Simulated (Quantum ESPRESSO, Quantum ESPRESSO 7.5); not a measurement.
# 1T-SnS2, 1 layer, rectangular cell, stepped through strain along the first axis

What law, if any, do the results for 1T-SnS2, 1 layer, rectangular cell follow against strain along the first axis?

Method: plane-wave DFT, PBE, GBRV ultrasoft pseudopotentials, in Quantum ESPRESSO 7.5.

## (1) The starting structure

The cell holds 6 atoms: 4 S and 2 Sn. Cell: a = 3.700 Å, b = 6.409 Å, c = 16.815 Å, α = 90.0°, β = 90.0°, γ = 90.0°. It derives from SnS2. Vacuum lies along c.

Set-up: Cell and atoms are first relaxed; each strained cell is then held, the other axis too, and the atoms relax in it. A periodic run with 15 Å of vacuum in the starting cell gives the vacuum levels, and bands follow along a path.

Members -2, -1, 0, 1 and 2 took the same steps and show in the table alone.

## (2) Variable-cell relaxation of the reference

What the set-up leaves free in this member is relaxed.

ref.relax.in

```
&control
  prefix = 'ref.relax'
  outdir = './out'
  pseudo_dir = './pseudo'
  nstep = 80
  forc_conv_thr = 0.0004
  calculation = 'vc-relax'
  etot_conv_thr = 1e-06
/
&system
  ibrav = 0
  nat = 6
  ntyp = 2
  ecutwfc = 50
  ecutrho = 250
  occupations = 'smearing'
  smearing = 'fd'
  degauss = 0.004
/
&electrons
  conv_thr = 1e-09
  mixing_beta = 0.4
  electron_maxstep = 120
  mixing_mode = 'plain'
/
&ions
/
&cell
  cell_dofree = '2Dxy'
  press_conv_thr = 0.3
/
ATOMIC_SPECIES
  S   32.0600  s_pbe_v1.4.uspp.F.UPF
  Sn  118.7100  sn_pbe_v1.4.uspp.F.UPF
CELL_PARAMETERS angstrom
  3.70000000000000 0.00000000000000 0.00000000000000
  0.00000000000000 6.40858798800485 0.00000000000000
  0.00000000000000 0.00000000000000 16.81516684265295
ATOMIC_POSITIONS crystal
  S   0.500000000000 0.166666666600 0.446025904481
  S   0.000000000100 0.666666666600 0.446025904481
  Sn  0.000000000000 0.000000000000 0.500000000000
  Sn  0.500000000000 0.500000000000 0.500000000000
  S   0.000000000000 0.333333333400 0.553974095519
  S   0.500000000000 0.833333333400 0.553974095519
K_POINTS automatic
  8 4 1 0 0 0
```

The run is started by

```console
> OMP_NUM_THREADS=1 mpirun -n 4 pw.x -nk 2 -in ref.relax.in > ref.relax.out
```

What it wrote:

```text
Program PWSCF v.7.5 starts
[citation notice left out]

     Parallel version (MPI & OpenMP), running on       4 processor cores
     Number of MPI processes:                 4
     Threads/MPI process:                     1

     MPI processes distributed on     1 nodes
[...]
Current dimensions of program PWSCF are:
     Max number of different atomic species (ntypx) = 10
     Max number of k-points (npk) =  40000
     Max angular momentum in pseudopotentials (lmaxx) =  4
     Found identity + ( -0.5000 -0.5000  0.0000) symmetry
     This is a supercell, fractional translations are disabled
     Message from routine setup:
     using ibrav=0 with symmetry is DISCOURAGED, use correct ibrav instead

     K-points division:     npool     =       2
     R & G space division:  proc/nbgrp/npool/nimage =       2
     Subspace diagonalization in iterative solution of the eigenvalue problem:
     a serial algorithm will be used

     Parallelization info
     --------------------
     sticks:   dense  smooth     PW     G-vecs:    dense   smooth      PW
     Min         843     676    194                89849    64312    9952
     Max         844     677    195                89856    64319    9961
     Sum        1687    1353    389               179705   128631   19913

     Using Slab Decomposition

     bravais-lattice index     =            0
     lattice parameter (alat)  =       6.9920  a.u.
     unit-cell volume          =    2690.6788 (a.u.)^3
     number of atoms/cell      =            6
     number of atomic types    =            2
     number of electrons       =        52.00
     number of Kohn-Sham states=           31
     kinetic-energy cutoff     =      50.0000  Ry
     charge density cutoff     =     250.0000  Ry
     scf convergence threshold =      1.0E-09
     mixing beta               =       0.4000
     number of iterations used =            8  plain     mixing
     energy convergence thresh.=      1.0E-06
     force convergence thresh. =      4.0E-04
     press convergence thresh. =      3.0E-01
     Exchange-correlation=  SLA  PW   PBX  PBC
                           (   1   4   3   4   0   0   0)
     nstep                     =           80

     celldm(1)=   6.991987  celldm(2)=   0.000000  celldm(3)=   0.000000
     celldm(4)=   0.000000  celldm(5)=   0.000000  celldm(6)=   0.000000

     crystal axes: (cart. coord. in units of alat)
               a(1) = (   1.000000   0.000000   0.000000 )
               a(2) = (   0.000000   1.732051   0.000000 )
               a(3) = (   0.000000   0.000000   4.544640 )

     reciprocal axes: (cart. coord. in units 2 pi/alat)
               b(1) = (  1.000000  0.000000  0.000000 )
               b(2) = (  0.000000  0.577350  0.000000 )
               b(3) = (  0.000000  0.000000  0.220039 )

     PseudoPot. # 1 for S  read from file:
     ./pseudo/s_pbe_v1.4.uspp.F.UPF
     Pseudo is Ultrasoft + core correction, Zval =  6.0
     Generated by new atomic code, or converted to UPF format
     Using radial grid of  907 points,  6 beta functions with:
                l(1) =   0
                l(2) =   0
                l(3) =   1
                l(4) =   1
                l(5) =   2
                l(6) =   2
     Q(r) pseudized with  8 coefficients,  rinner =    1.300   1.300   1.300
                                                       1.300   1.300

     PseudoPot. # 2 for Sn read from file:
     ./pseudo/sn_pbe_v1.4.uspp.F.UPF
     Pseudo is Ultrasoft + core correction, Zval = 14.0
     Generated by new atomic code, or converted to UPF format
     Using radial grid of  891 points,  6 beta functions with:
                l(1) =   0
                l(2) =   0
                l(3) =   1
                l(4) =   1
                l(5) =   2
                l(6) =   2
     Q(r) pseudized with  8 coefficients,  rinner =    1.350   1.350   1.350
                                                       1.350   1.350

     atomic species   valence    mass     pseudopotential
     S                 6.00    32.06000     S ( 1.00)
     Sn               14.00   118.71000     Sn( 1.00)

      4 Sym. Ops., with inversion, found

   Cartesian axes

     site n.     atom                  positions (alat units)
         1        S      tau(   1) = (   0.5000000   0.2886751   2.0270270  )
         2        S      tau(   2) = (   0.0000000   1.1547005   2.0270270  )
         3        Sn     tau(   3) = (   0.0000000   0.0000000   2.2723198  )
         4        Sn     tau(   4) = (   0.5000000   0.8660254   2.2723198  )
         5        S      tau(   5) = (   0.0000000   0.5773503   2.5176127  )
         6        S      tau(   6) = (   0.5000000   1.4433757   2.5176127  )

     number of k points=    15  Fermi-Dirac smearing, width (Ry)=  0.0040
                       cart. coord. in units 2pi/alat
        k(    1) = (   0.0000000   0.0000000   0.0000000), wk =   0.0625000
        k(    2) = (   0.0000000   0.1443376   0.0000000), wk =   0.1250000
        k(    3) = (   0.0000000  -0.2886751   0.0000000), wk =   0.0625000
        k(    4) = (   0.1250000   0.0000000   0.0000000), wk =   0.1250000
        k(    5) = (   0.1250000   0.1443376   0.0000000), wk =   0.2500000
        k(    6) = (   0.1250000  -0.2886751   0.0000000), wk =   0.1250000
        k(    7) = (   0.2500000   0.0000000   0.0000000), wk =   0.1250000
        k(    8) = (   0.2500000   0.1443376   0.0000000), wk =   0.2500000
        k(    9) = (   0.2500000  -0.2886751   0.0000000), wk =   0.1250000
        k(   10) = (   0.3750000   0.0000000   0.0000000), wk =   0.1250000
[...]
k(   15) = (  -0.5000000  -0.2886751   0.0000000), wk =   0.0625000

     Dense  grid:   179705 G-vectors     FFT dimensions: (  36,  64, 160)

     Smooth grid:   128631 G-vectors     FFT dimensions: (  32,  60, 144)

     Estimated max dynamical RAM per process >     243.21 MB

     Estimated total dynamical RAM >     928.98 MB

     Check: negative core charge=   -0.000001

     Initial potential from superposition of free atoms

     starting charge      49.9998, renormalised to      52.0000

     negative rho (up, down):  3.306E-04 0.000E+00
     Starting wfcs are   34 randomized atomic wfcs

     total cpu time spent up to now is        2.1 secs

     per-process dynamical memory:   104.5 Mb

     Self-consistent Calculation

     iteration #  1     ecut=    50.00 Ry     beta= 0.40
     Davidson diagonalization with overlap
     ethr =  1.00E-02,  avg # of iterations =  5.2

     negative rho (up, down):  1.993E-04 0.000E+00

[...]
S                0.5000000000        0.8333226309        0.5725147641

[...]
NEW-OLD atomic charge density approx. for the potential
     New effective cutoffs (rho, wfc):  249.12   49.79

     Check: negative core charge=   -0.000001

     negative rho (up, down):  6.648E-04 0.000E+00

     total cpu time spent up to now is      126.4 secs

     per-process dynamical memory:   125.9 Mb

     Self-consistent Calculation

     iteration #  1     ecut=    50.00 Ry     beta= 0.40
     Davidson diagonalization with overlap
     c_bands:  1 eigenvalues not converged
     c_bands:  1 eigenvalues not converged
     ethr =  1.00E-06,  avg # of iterations = 17.1

     negative rho (up, down):  6.382E-04 0.000E+00

     total cpu time spent up to now is      140.8 secs

     total energy              =    -414.97288104 Ry
     estimated scf accuracy    <       0.01529111 Ry

[...]
iteration # 10     ecut=    50.00 Ry     beta= 0.40
[...]
negative rho (up, down):  6.373E-04 0.000E+00

[...]
End of self-consistent calculation

[...]
the Fermi energy is    -1.9081 ev

!    total energy              =    -414.97583744 Ry
     estimated scf accuracy    <          1.1E-10 Ry
     smearing contrib. (-TS)   =      -0.00000024 Ry
     internal energy E=F+TS    =    -414.97583720 Ry

     The total energy is F=E-TS. E is the sum of the following terms:
     one-electron contribution =   -1335.67887958 Ry
     hartree contribution      =     680.55599557 Ry
     xc contribution           =    -119.96812102 Ry
     ewald contribution        =     360.11516783 Ry

     convergence has been achieved in  10 iterations

     negative rho (up, down):  6.373E-04 0.000E+00

     Forces acting on atoms (cartesian axes, Ry/au):

     atom    1 type  1   force =    -0.00000000    0.00004354   -0.06092779
     atom    2 type  1   force =     0.00000000    0.00004330   -0.06092750
     atom    3 type  2   force =     0.00000000    0.00000000    0.00000000
     atom    4 type  2   force =     0.00000000    0.00000000    0.00000000
     atom    5 type  1   force =    -0.00000000   -0.00004330    0.06092750
     atom    6 type  1   force =    -0.00000000   -0.00004354    0.06092779

     Total force =     0.121855     Total SCF correction =     0.000003

     Computing stress (Cartesian axis) and pressure

     negative rho (up, down):  6.373E-04 0.000E+00
          total   stress  (Ry/bohr**3)                   (kbar)     P=        8.59
   0.00000267   0.00000000   0.00000000            0.39        0.00        0.00
   0.00000000   0.00000282   0.00000003            0.00        0.41        0.00
   0.00000000   0.00000003   0.00016976            0.00        0.00       24.97

     Energy error            =      1.7E-01 Ry
     Gradient error          =      6.1E-02 Ry/Bohr
     Cell gradient error     =      4.1E-01 kbar

     number of scf cycles    =   3
     number of bfgs steps    =   2

     enthalpy           old  =    -414.8022277650 Ry
     enthalpy           new  =    -414.9758374352 Ry

     CASE: enthalpy          _new < enthalpy          _old

     new trust radius        =       0.1854907304 bohr
     new conv_thr            =       0.0000000010 Ry

     new unit-cell volume =   3021.19200 a.u.^3 (   447.69446 Ang^3 )
     density =      1.35627 g/cm^3

CELL_PARAMETERS (angstrom)
   3.920691221   0.000000000   0.000000000
   0.000000000   6.790752528   0.000000000
   0.000000000   0.000000000  16.815166843

ATOMIC_POSITIONS (crystal)
S                0.5000000000        0.1666853224        0.4216478003
S                0.0000000001        0.6666853013        0.4216478105
Sn               0.0000000000        0.0000000000        0.5000000000
Sn               0.5000000000        0.5000000000        0.5000000000
S                0.0000000000        0.3333146987        0.5783521895
S                0.5000000000        0.8333146776        0.5783521997

[...]
NEW-OLD atomic charge density approx. for the potential
     New effective cutoffs (rho, wfc):  249.05   49.76

     negative rho (up, down):  6.468E-04 0.000E+00

     total cpu time spent up to now is      185.8 secs

     per-process dynamical memory:   125.9 Mb

[...]
!    total energy              =    -415.00495390 Ry
[...]
Total force =     0.050182     Total SCF correction =     0.000004
[...]
number of bfgs steps    =   3
[...]
new trust radius        =       0.0975446778 bohr
[...]
!    total energy              =    -415.01227158 Ry
[...]
Total force =     0.019334     Total SCF correction =     0.000005
[...]
number of bfgs steps    =   4
[...]
new trust radius        =       0.0911738298 bohr
[...]
!    total energy              =    -415.01936707 Ry
[...]
Total force =     0.004767     Total SCF correction =     0.000011
[...]
number of bfgs steps    =   5
[...]
new trust radius        =       0.1002912114 bohr
[...]
!    total energy              =    -415.02656210 Ry
[...]
Total force =     0.018557     Total SCF correction =     0.000013
[...]
number of bfgs steps    =   6
[...]
new trust radius        =       0.1504370826 bohr
[...]
!    total energy              =    -415.03545503 Ry
[...]
Total force =     0.027801     Total SCF correction =     0.000033
[...]
number of bfgs steps    =   7
[...]
new trust radius        =       0.2256558040 bohr
[...]
!    total energy              =    -415.04478796 Ry
[...]
Total force =     0.027333     Total SCF correction =     0.000028
[...]
number of bfgs steps    =   8
[...]
new trust radius        =       0.1537269041 bohr
[...]
Self-consistent Calculation

     iteration #  1     ecut=    50.00 Ry     beta= 0.40
     Davidson diagonalization with overlap
     ethr =  1.00E-06,  avg # of iterations =  9.6

     negative rho (up, down):  4.040E-04 0.000E+00

     total cpu time spent up to now is      508.6 secs

     total energy              =    -415.04779351 Ry
     estimated scf accuracy    <       0.00021309 Ry

[...]
iteration #  8     ecut=    50.00 Ry     beta= 0.40
[...]
negative rho (up, down):  4.117E-04 0.000E+00

[...]
End of self-consistent calculation

          k = 0.0000 0.0000 0.0000 ( 16059 PWs)   bands (ev):

   -23.0737 -23.0065 -23.0065 -22.9798 -22.9709 -22.9651 -22.9420 -22.9419
   -22.9150 -22.9133 -15.5433 -13.8686 -13.7462 -13.2218  -8.8480  -7.1738
    -6.4649  -4.3439  -4.2420  -3.0990  -2.7390  -2.6348  -2.6324  -2.4634
    -2.2721  -2.2721  -0.6838   0.1723   1.6757   2.5580   3.2579

          k = 0.0000 0.1455 0.0000 ( 16043 PWs)   bands (ev):

   -23.0627 -23.0142 -22.9973 -22.9754 -22.9716 -22.9588 -22.9482 -22.9421
   -22.9235 -22.9208 -15.3748 -14.2121 -13.7476 -13.2033  -8.4003  -7.2170
    -6.0998  -4.2701  -4.1694  -3.7130  -3.0514  -3.0253  -2.8882  -2.7344
    -2.4032  -2.1890  -0.3862   0.6457   2.3406   2.6606   3.1378

          k = 0.0000-0.2911 0.0000 ( 16040 PWs)   bands (ev):

   -23.0370 -23.0370 -22.9795 -22.9795 -22.9637 -22.9637 -22.9392 -22.9392
   -22.9379 -22.9379 -14.8938 -14.8938 -13.4515 -13.4515  -7.5758  -7.5758
    -5.1662  -5.1662  -3.8911  -3.8911  -3.6888  -3.6888  -2.8463  -2.8463
    -2.2661  -2.2661   0.3402   0.3402   2.6852   2.6852   3.9550

          k = 0.1260 0.0000 0.0000 ( 16043 PWs)   bands (ev):

   -23.0633 -23.0118 -22
[key lines of the parts left out:]
total energy              =    -415.04783613 Ry
the Fermi energy is    -1.6301 ev
convergence has been achieved in   9 iterations
```

Elapsed: 12 min, on 4 MPI ranks of Arm Neoverse V1, shared host; peak memory 1.1 GiB; 50 min of CPU time.

Step by step:

```
step  energy less that of the first step (eV)  largest force (eV/Å)  volume (Å³)
   1                                   0.0000                6.2105       398.72
   2                                  -3.9025                3.8723       419.40
   3                                  -6.2646                1.5665       441.21
   4                                  -6.6608                0.6451       447.69
   5                                  -6.7603                0.2486       447.12
   6                                  -6.8569                0.0613       441.69
   7                                  -6.9548                0.2386       433.61
   8                                  -7.0757                0.3574       421.64
   9                                  -7.2027                0.3514       403.99
  10                                  -7.2442                0.1225       392.19
  11                                  -7.2478                0.0265       393.68
  12                                  -7.2480                0.0015       394.21
  13                                  -7.2480                0.0013       394.21
  14                                  -7.2388                0.0013       394.21
```

```
cell as run  before  after  change
      a (Å)   3.700  3.679  -0.6 %
      b (Å)   6.409  6.372  -0.6 %
```

The atoms that moved most (Å, along periodic axes as changes of fractional coordinates times the final cell, across vacuum about the mean position):

```
atom     dx     dy      dz  length
  S5  0.000  0.000   0.578   0.578
  S2  0.000  0.000  -0.578   0.578
  S6  0.000  0.000   0.578   0.578
  S1  0.000  0.000  -0.578   0.578
```

The relaxed structure:

```cif
data_structure
_symmetry_space_group_name_H-M 'P 1'
_symmetry_Int_Tables_number 1
_cell_length_a 3.6791
_cell_length_b 6.3722
_cell_length_c 16.8152
_cell_angle_alpha 90.000
_cell_angle_beta 90.000
_cell_angle_gamma 90.000
_cell_volume 394.21
loop_
_atom_site_label
_atom_site_type_symbol
_atom_site_fract_x
_atom_site_fract_y
_atom_site_fract_z
_atom_site_occupancy
S1 S 0.50000 0.16672 0.41162 1
S2 S 0.00000 0.66672 0.41162 1
Sn3 Sn 0.00000 0.00000 0.50000 1
Sn4 Sn 0.50000 0.50000 0.50000 1
S5 S 0.00000 0.33328 0.58838 1
S6 S 0.50000 0.83328 0.58838 1
```

 The last row is no step: it is a fresh SCF in the final cell with a new plane-wave basis, +9 meV from the row before.

Read from the output:

```
free energy  : -5647.0081 eV
Fermi energy : -1.462 eV
```

(Part 1 of 7 ends here.)

[Logs are printed without paths, hosts, clocks, repeated set-up lines and the standing remarks that a program may print on its own settings, such as how far it seeks lower states.]

[Hosts, paths, dates, database ids (printed as entryN), source tags and the programs' standing remarks are cut or masked in the printed files.]

[Maps of the electrostatic potential energy from the unnamed code leave out the sawtooth potential of an applied field or a dipole correction, so their vacuum need not be flat; planar profiles and work functions include it.]
